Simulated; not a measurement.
The electronic bands computed for armchair BP nanoribbon (N = 4, H edges).

Computed with an electronic-structure code: DFT PBE, plane waves, PAW; relaxation at a fixed period. Run with stretch 1.06, cutoff 420 eV, 1×1×11 k-mesh, smearing width 0.05 eV. Values taken over the cell's volume include its vacuum. The program's warnings: stress SCF threshold loose.

Electronic bands along the path, in eV, zero at the Fermi level:

```csv
point,band 15,band 16,band 17,band 18,band 19,band 20,band 21,band 22
Γ,-2.82,-2.48,-1.22,-0.77,0.75,0.93,3.16,3.27
halfway,-3.06,-2.34,-1.95,-1.14,1.24,1.78,2.74,2.88
Z,-3.01,-3.01,-1.78,-1.78,1.93,1.93,2.51,2.51
```

Question: Read off the main features.

On this path the gap is direct, 1.53 eV, with the valence top at Γ and the conduction bottom at Γ. The 36 valence electrons fill 18 bands exactly, which allows a gap.

Run time: 9.6 s on 8 threads of AMD EPYC 9R14 (Zen 4), shared host (relaxation of atoms and bands, PBE, BPH, 12 atoms, k-mesh 1×1×11, cutoff 420 eV).

[Logs are printed without paths, hosts, clocks, repeated set-up lines and the standing remarks that a program may print on its own settings, such as how far it seeks lower states.]

[Hosts, paths, dates, database ids (printed as entryN), source tags and the programs' standing remarks are cut or masked in the printed files.]
